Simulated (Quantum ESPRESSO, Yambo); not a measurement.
# Quasiparticle gap of SnSeS (1T monolayer (Janus)) in Yambo, part 3 of 3

Aim: the G0W0 gap of SnSeS (1T monolayer (Janus)) on PBE, step by step.

Quantum ESPRESSO 7.5 and Yambo 5.3.0; PBE and many-body steps on it, plane waves. Known limits of the many-body steps: not at the basis limit; no spin-orbit coupling.

So far. Step 3 (Bands along the symmetry lines): The gap is 0.962 eV, −0.059 eV from the run before at this level. Step 4 (Empty states on the mesh, 6×6×1 mesh, 113 bands): On this mesh the gap is 0.962 eV.

**6. Screening and self-energy, 6×6×1 mesh, 113 bands, screening to 108.8 eV**

G0W0 replaces the xc potential by the self-energy, built once from these orbitals. Only a window of levels is corrected, while the sums run over the empty bands that the input names.

This step: G0W0 on PBE, plane waves, norm-conserving pseudopotentials.

gw1.in

```
HF_and_locXC
gw0
dyson
ppa
em1d
rim_cut
rim_w
RandQpts= 3000000
RandGvec= 100 RL
CUTGeo= "slab z"
RandGvecW= 9 RL
EXXRLvcs= 104 Ry
VXCRLvcs= 416 Ry
Chimod= "HARTREE"
% BndsRnXp
 1 | 113 |
%
NGsBlkXp= 8 Ry
% LongDrXp
 1 | 1 | 0 |
%
% GbndRnge
 1 | 113 |
%
DysSolver= "n"
ExtendOut
PPAPntXp= 27.21138 eV
% QPkrange
 1 | 7 | 19 | 31 |
%
```

The run is started by

```bash
$ OMP_NUM_THREADS=1 mpirun -n 4 yambo -F gw1.in -J gw1 -C gw1 > gw1.log
```

Log:

```text
 Yambo, version 5.3.0

 [02] CORE Variables Setup
 =========================

  [... cell, symmetries and grids as in the set-up ...]

  [02.05] Energies & Occupations
  ==============================

  [X] === General ===
  [X] Electronic Temperature                        :  0.000000  0.000000 [eV K]
  [X] Bosonic    Temperature                        :  0.000000  0.000000 [eV K]
  [X] Finite Temperature mode                       : no
  [X] El. density                                   :  0.27876E+24 [cm-3]
  [X] Fermi Level                                   : -0.454077 [eV]

  [X] === Gaps and Widths ===
  [X] Conduction Band Min                           :  0.961698 [eV]
  [X] Valence Band Max                              :  0.000000 [eV]
  [X] Filled Bands                                  :  26
  [X] Empty Bands                                   :   27  113
  [X] Direct Gap                                    :  1.358854 [eV]
  [X] Direct Gap localized at k                     :   4
  [X] Indirect Gap                                  :  0.961698 [eV]
  [X] Indirect Gap between kpts                     :   1   4
  [X] Last valence band width                       :  0.774653 [eV]
  [X] 1st conduction band width                     :  1.298098 [eV]

 [03] Transferred momenta grid and indexing
 ==========================================

 IBZ Q-points                                      :   7
 BZ  Q-points                                      :   36

 K/Q-points units:
 rlu = crystal or reduced units; cc = cartesian coordinates; iku = interal k-units

 Q [1]          [rlu]:  0.000000  0.000000  0.000000
 Q [2]          [rlu]: -0.23073E-16  0.16667       0.0000
 Q [3]          [rlu]: -0.46145E-16  0.33333       0.0000
 Q [4]          [rlu]:  0.69218E-16 -0.50000       0.0000
 Q [5]          [rlu]:  0.166667  0.166667  0.000000
 Q [6]          [rlu]:  0.166667  0.333333  0.000000
 Q [7]          [rlu]:  0.333333  0.333333  0.000000

 [04] Coloumb potential Random Integration (RIM)
 ===============================================

 Performing RIM of v_slab

  [04.01] RIM initialization
  ==========================

  * Diagonal components only detected *

  8 x (sBL volume)        :  0.043788 [a.u.]
  sBZ random points       :  3000000
  Points outside the sBZ  :  24001124
  RL volume               :  0.197045 [a.u.]
  Integrated volume       :  0.197036 [a.u.]

  [04.02] RIM integrals
  =====================

  Gamma point sphere radius             :  0.039649 [a.u.]
  Points outside the sphere             :  2398760
  [Int_sBZ(q=0) 1/q^2]*(Vol_sBZ)^(-1/3) =:  7.501586
                                 should be <:  7.795600

  Summary of Coulomb integrals for non-metallic bands |Q|[au] RIM/Bare

  Q [1] 0.100000E-4 0.962285 * Q [2] 0.168858 1.002944
  Q [5] 0.292471 1.025942 * Q [3] 0.337716 1.024230
  Q [6] 0.446756 1.017703 * Q [4] 0.506574 1.014875
  Q [7] 0.584941 1.011225
  Non-periodic chartesian directions : none
  Optical renormalization            :  28.34589 [au]
  Polarizability dimension           : length

 [05] Coloumb potential CutOffslab
 =================================

 Cut directionsZ
 Slab Cutoff:Z
 Symmetry test passed : yes

 [06] Dipoles
 ============

  [06.01] Setup: observables and procedures
  =========================================

  [WARNING] [x,Vnl] slows the Dipoles computation. To neglect it rename the ns.kb_pp file

 [07] Dynamic Dielectric Matrix (PPA)
 ====================================

 [WR./gw1//ndb.pp]---------------------------------------------------------------
  Brillouin Zone Q/K grids (IBZ/BZ)                :    7   36    7   36
  RL vectors                                       :  26593 [WF]
  Coulomb cutoff potential                         : slab z
  Electronic Temperature                           :  0.000000 [K]
  Bosonic    Temperature                           :  0.000000 [K]
  PPA    diel. fun.  energies                      : Perdew, Burke & Ernzerhof(X)+Perdew, Burke & Ernzerhof(C)
  wavefunctions                                    : Perdew, Burke & Ernzerhof(X)+Perdew, Burke & Ernzerhof(C)
  Global Gauge                                     : length
  X matrix size                                    :   511
  X band range                                     :    1  113
  X e/h energy range                               : -1.000000 -1.000000 [eV]
  X Time ordering                                  : R
  X Hxc Kernel                                     : HARTREE
  X Drude frequency                                :  0.000000  0.000000
  X poles                                          :  100.0000 [o/o]
  RL vectors in the sum                            :  26593
  [r,Vnl] included                                 : yes
  Field direction                                  :  0.707107E-5  0.707107E-5   0.00000
  BZ energy Double Grid                            : no
  BZ energy DbGd points                            : 0
  BZ Q point size factor                           : -1.000000
  X Optical Averaged directions                    : none

 [08] Local Exchange-Correlation + Non-Local Fock
 ================================================

 [VXC] Plane waves :  180431
 [EXS] Plane waves :  22635

 QP @ state[ 1 ] K range:   1   7
 QP @ state[ 1 ] b range:  19  31

 [xc] Functional : Perdew, Burke & Ernzerhof(X)+Perdew, Burke & Ernzerhof(C)
 [xc] LIBXC used to calculate xc functional
  PP Number of Atomic Species                      :  3
  NLCC RL compoments                               :  180431
  PP Number of Atomic Species                      :  3
  NLCC RL compoments                               :  180431

 [xc] E_xc :  -45.32148 [Ha]
      E_xc :  -90.64296 [Ry]

  Local XC kind (lXC) : Perdew, Burke & Ernzerhof(X)+Perdew, Burke & Ernzerhof(C)
  Non-Local XC kind (nlXC) : Hartree-Fock

  Corrections @ K [1] :  [eV]
 <19|nlXC|19> = -21.62895  0.23359E-16 <19|lXC|19> = -13.74326  0.66544E-31
 <20|nlXC|20> = -22.00258 -0.51537E-17 <20|lXC|20> = -14.44382  0.37763E-15
 <21|nlXC|21> = -17.45595 -0.13502E-16 <21|lXC|21> = -13.37277 -0.18882E-15
 <22|nlXC|22> = -15.60501 -0.84067E-17 <22|lXC|22> = -12.48867 -0.37763E-15
 <23|nlXC|23> = -15.92246  0.72498E-17 <23|lXC|23> = -13.31804 -0.18882E-15
 <24|nlXC|24> = -15.92246  0.68490E-18 <24|lXC|24> = -13.31804  0.18882E-15
 <25|nlXC|25> = -16.47536  0.51881E-17 <25|lXC|25> = -14.45448 -0.10508E-29
 <26|nlXC|26> = -16.47533 -0.12609E-16 <26|lXC|26> = -14.45447 -0.54913E-31
 <27|nlXC|27> = -9.591024 -0.37613E-17 <27|lXC|27> = -12.84626  0.94408E-16
 <28|nlXC|28> = -7.241630 -0.74461E-18 <28|lXC|28> = -11.27864 -0.18882E-15
[...]
Corrections @ K [2] :  [eV]
[...]
Corrections @ K [3] :  [eV]
[...]
Corrections @ K [4] :  [eV]
[...]
Corrections @ K [5] :  [eV]
[...]
Corrections @ K [6] :  [eV]
[...]
Corrections @ K [7] :  [eV]
[...]
<27|nlXC|27> = -9.693376  0.21190E-17 <27|lXC|27> = -13.35409 -0.13918E-27
 <28|nlXC|28> = -6.611753 -0.12624E-17 <28|lXC|28> = -11.15716  0.47204E-16
 <29|nlXC|29> = -6.924020 -0.23371E-18 <29|lXC|29> = -11.56987  0.90616E-31
 <30|nlXC|30> = -7.048952 -0.15643E-18 <30|lXC|30> = -12.38463 -0.81914E-27
 <31|nlXC|31> = -4.220576 -0.24079E-18 <31|lXC|31> = -8.707915  0.47204E-16

  [08.01] Hartree-Fock occupations report
  =======================================

  [Hartree-Fock] === General ===
  [Hartree-Fock] Electronic Temperature             :  0.000000  0.000000 [eV K]
  [Hartree-Fock] Bosonic    Temperature             :  0.000000  0.000000 [eV K]
  [Hartree-Fock] Finite Temperature mode            : no
  [Hartree-Fock] El. density                        :  0.27876E+24 [cm-3]
  [Hartree-Fock] Fermi Level                        : -0.454077 [eV]

  [Hartree-Fock] === Gaps and Widths ===
  [Hartree-Fock] Conduction Band Min                :  4.145720 [eV]
  [Hartree-Fock] Valence Band Max                   : -2.020855 [eV]
  [Hartree-Fock] Filled Bands                       :  26
  [Hartree-Fock] Empty Bands                        :   27  113
  [Hartree-Fock] Direct Gap                         :  6.884259 [eV]
  [Hartree-Fock] Direct Gap localized at k          :   4
  [Hartree-Fock] Indirect Gap                       :  6.166574 [eV]
  [Hartree-Fock] Indirect Gap between kpts          :   1   4
  [Hartree-Fock] Last valence band width            :  1.406676 [eV]
  [Hartree-Fock] 1st conduction band width          :  1.797786 [eV]

 [09] Dyson equation: Newton solver
 ==================================

  [09.01] RIM-W interpolation
  ===========================

  [WARNING] RIM-W works only for 2D semiconductors with slab cutoff
  Found compatible q grid: 2D
  q_min[ 1 ]:  0.16667      0.37624E-11   0.0000     [rlu]
   0.166667  0.083333  0.000000 [iku]
  q_min[ 2 ]:  0.23073E-16  0.16667       0.0000     [rlu]
   0.23073E-16  0.16667       0.0000     [iku]
  G-vectors :   9
  G-vectors loaded:   63
  Number of interpolated frequencies:  2

  Evaluating coefficients q = 0
  Evaluating coefficients q = 0

  [09.02] RIM-W integrals
  =======================

  8 x (sBL volume)        :  0.043788 [a.u.]
  sBZ random points       :  3000000
  Points outside the sBZ  :  24001124
  RL volume               :  0.197045 [a.u.]
  Integrated volume       :  0.197036 [a.u.]

  [09.03] RIM integrals
  =====================

  Comparison between head Wc = W - v averages: < Wc > [au] RIM-W/RIM

   < -Wc [Q = 1] > 0.316170E-1 0.352137E-4 * < -Wc [Q = 2] > 0.005288 0.005116
   < -Wc [Q = 3] > 0.101319E-2 0.994701E-3 * < -Wc [Q = 4] > 0.350373E-3 0.346493E-3
   < -Wc [Q = 5] > 0.001466 0.001436 * < -Wc [Q = 6] > 0.497563E-3 0.492681E-3
   < -Wc [Q = 7] > 0.242075E-3 0.240863E-3

  Comparison between head Wc = W - v averages: < Wc > [au] RIM-W/RIM

   < -Wc [G = 1,G`=0] > 0.316170E-1 0.352137E-4 * < -Wc [G = 2,G`=0] >-0.001827 0.000000
   < -Wc [G = 3,G`=0] >-0.001827 0.000000 * < -Wc [G = 4,G`=0] >-0.989570E-5  0.00000
   < -Wc [G = 5,G`=0] >-0.987760E-5  0.00000 * < -Wc [G = 6,G`=0] > 0.143698E-3  0.00000
   < -Wc [G = 7,G`=0] > 0.143678E-3  0.00000 * < -Wc [G = 8,G`=0] >-0.257684E-4  0.00000
   < -Wc [G = 9,G`=0] >-0.257667E-4  0.00000

 [10] G0W0 (W PPA)
 =================

 [  GW  ] Bands range     :    1  113
 [GW/PPA] G damping       :  0.100000 [eV]

 QP @ state[ 1 ] K range:   1   7
 QP @ state[ 1 ] b range:  19  31

  Sc/G bands                                       :    1  113
  Sc/G damping                                     :  0.100000 ev
  Sc bands terminator                              : no
  Sx RL components                                 :  22635

  QP @ state[ 1 ] K range                          :   1   7
  QP @ state[ 1 ] b range                          :  19  31
  GF energies kind                                 : Perdew, Burke & Ernzerhof(X)+Perdew, Burke & Ernzerhof(C)
  GF WF`s kind                                     : Perdew, Burke & Ernzerhof(X)+Perdew, Burke & Ernzerhof(C)
  Xs energies kind                                 : Perdew, Burke & Ernzerhof(X)+Perdew, Burke & Ernzerhof(C)
  Xs WF`s kind                                     : Perdew, Burke & Ernzerhof(X)+Perdew, Burke & Ernzerhof(C)

 [14] Game Over & Game summary
```

This step gave:

- G0W0 gap on the mesh: 2.166 eV
- starting gap on the mesh: 0.9617 eV
- k of the valence top: 0, 0, 0
- k of the conduction bottom: 0, -0.5, 0
- least direct G0W0 gap on the computed points: 2.680 eV
- Z at the valence top: 0.7586
- Z at the conduction bottom: 0.7711

The gap on the mesh goes from 0.96 eV to 2.17 eV, a correction of +1.20 eV. The start differs from the 1.02 eV found before because the two sample other k points.

Limits: finite bands, cutoff and mesh; no spin-orbit coupling. v1 is the top filled band, c1 the lowest empty one. The levels before and after the correction (eV, zero at the valence-band top of each column):

```
           conduction bottom  valence top
Kohn-Sham               0.96         0.00
     G0W0               2.17         0.00
```

```
                   level  energy (eV)
Kohn-Sham           Γ v3       -0.887
Kohn-Sham        Γ v2-v1        0.000
Kohn-Sham           Γ c1        1.644
Kohn-Sham           Γ c2        3.277
Kohn-Sham           Γ c3        4.795
Kohn-Sham  (0 -0.5 0) v3       -2.227
Kohn-Sham  (0 -0.5 0) v2       -0.717
Kohn-Sham  (0 -0.5 0) v1       -0.397
Kohn-Sham  (0 -0.5 0) c1        0.962
Kohn-Sham  (0 -0.5 0) c2        4.259
Kohn-Sham  (0 -0.5 0) c3        5.703
     G0W0           Γ v3       -1.066
     G0W0        Γ v2-v1        0.000
     G0W0           Γ c1        2.866
     G0W0           Γ c2        4.375
     G0W0           Γ c3        6.173
     G0W0  (0 -0.5 0) v3       -2.556
     G0W0  (0 -0.5 0) v2       -0.979
     G0W0  (0 -0.5 0) v1       -0.514
     G0W0  (0 -0.5 0) c1        2.166
     G0W0  (0 -0.5 0) c2        5.384
     G0W0  (0 -0.5 0) c3        6.792
```

**7. Where the time went**

Times are wall times on the hardware named with each run, good to a factor of about two.

```
                          step    time  memory (GiB)
                  ground state    48 s          0.91
bands along the symmetry lines    25 s          0.69
      empty states on the mesh    56 s           1.3
```

**8. Results**

* PBE gap: 0.96 eV, indirect
* G0W0 gap on the mesh: 2.17 eV
* GW settings: 6×6×1 mesh, 113 bands, screening to 108.8 eV, Godby-Needs plasmon pole
* known limits: not at the basis limit; no spin-orbit coupling

In words: G0W0 moves the gap on the mesh from 0.96 eV to 2.17 eV (+1.20 eV), with Z of 0.76 and 0.77 at the edges. The dearest step here is «screening and self-energy». Bands and cutoff are finite, so the gap is not at the basis limit. The miss can reach some tenths of an eV and take either sign; the mesh is an error of its own. The many-body steps are scalar-relativistic: spin-orbit coupling is not in them.

[Paths, hosts, dates, memory and timing lines, banners, echoed tables and standing remarks are left out of the program output.]

[Logs are printed without paths, hosts, clocks, repeated set-up lines and the standing remarks that a program may print on its own settings, such as how far it seeks lower states.]

[Runs of the session that timed out or met a known fault of the program may be left out.]

[Hosts, paths, dates, database ids (printed as entryN), source tags and the programs' standing remarks are cut or masked in the printed files.]
